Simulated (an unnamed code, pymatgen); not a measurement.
**Powder indexing, worked**

Radiation: neutrons of λ = 1.225 Å. One phase. Its formula is SrCuS2.

Simulated with pymatgen: kinematic powder neutron diffraction, constant wavelength, bound coherent scattering lengths of natural elements, Lorentz factor 1/(sin² θ cos θ), nuclear scattering alone; no thermal factor. Listed are lines of intensity 1 or more between 5° and 45°, the first 20.

2θ in degrees (relative intensity): 7.339 (12), 14.708 (7.7), 17.548 (42), 20.432 (41), 21.421 (34), 22.138 (1.7), 23.486 (100), 25.268 (7.1), 25.740 (14), 27.131 (5.6), 29.665 (34), 29.772 (7.8), 31.221 (44), 31.267 (52), 32.160 (1.3), 33.630 (13), 34.708 (43), 34.715 (2.9), 35.029 (30), 35.524 (1.1)

Q: What are the crystal system, the lattice parameters and the possible space groups?

A cell with orthorhombic axes accounts for every line: 1/d² = h²/a² + k²/b² + l²/c². Least squares over the listed lines gives 1/a² = 0.059287, 1/b² = 0.002729 and 1/c² = 0.048394 Å⁻².

| 2θ (°) | 1/d² obs | hkl | 1/d² calc |
| --- | --- | --- | --- |
| 7.339 | 0.01092 | 020 | 0.01092 |
| 14.708 | 0.04367 | 040 | 0.04367 |
| 17.548 | 0.06202 | 110 | 0.06202 |
| 20.432 | 0.08385 | 130 | 0.08385 |
| 21.421 | 0.09207 | 041 | 0.09206 |
| 22.138 | 0.09825 | 060 | 0.09826 |
| 23.486 | 0.11041 | 111 | 0.11041 |
| 25.268 | 0.12752 | 150 | 0.12752 |
| 25.740 | 0.13225 | 131 | 0.13225 |
| 27.131 | 0.14665 | 061 | 0.14665 |
| 29.665 | 0.17468 | 080 | 0.17468 |
| 29.772 | 0.17592 | 151 | 0.17591 |
| 31.221 | 0.19302 | 170 | 0.19302 |
| 31.267 | 0.19358 | 002 | 0.19358 |
| 32.160 | 0.20449 | 022 | 0.20449 |
| 33.630 | 0.22307 | 081 | 0.22307 |
| 34.708 | 0.23715 | 200 | 0.23715 |
| 34.715 | 0.23724 | 042 | 0.23724 |
| 35.029 | 0.24142 | 171 | 0.24142 |
| 35.524 | 0.24807 | 220 | 0.24807 |

Cell: a = 4.1069 Å, b = 19.1413 Å, c = 4.5457 Å; volume 357.3 Å³. The axes may be named in another order, which changes the symbols below.

All indices obey h+k=2n, so the lattice is C-centred (C). Further conditions: h0l: l=2n (conditions on zones mark glide planes, those on rows screw axes). Absences alone leave Cmc2_1, C2cm and Cmcm; intensities must choose among them.

In the model, 4 formula units of SrCuS2 fill the cell, 22.3 Å³ a site, density 4.00 g/cm³.

Structure used (SrCuS2, Cmcm (no. 63)):

| site | atom | x | y | z |
| --- | --- | --- | --- | --- |
| 4c | Sr | 0 | 0.6652 | 3/4 |
| 4c | Cu | 0 | 0.9354 | 3/4 |
| 4c | S | 0 | 0.8192 | 3/4 |
| 4c | S | 1/2 | 0.5506 | 3/4 |

The structure is made up (other elements in a known structure type) and was relaxed with DFT (PBEsol) in that symmetry; it need not be stable.

Wall times of the underlying runs (SrCuS2), all on 4 threads of Arm Neoverse V2, shared host:

| program | run | level | atoms | k-mesh | cutoff | wall time |
| --- | --- | --- | --- | --- | --- | --- |
| pymatgen | neutron powder pattern | – | – | – | – | 1.2 s |
| unnamed code | cell relaxation | PBEsol, spin-polarised | 8 | 7×7×6 | 420 eV | 94 s |

[A formula made up here can match a known compound.]
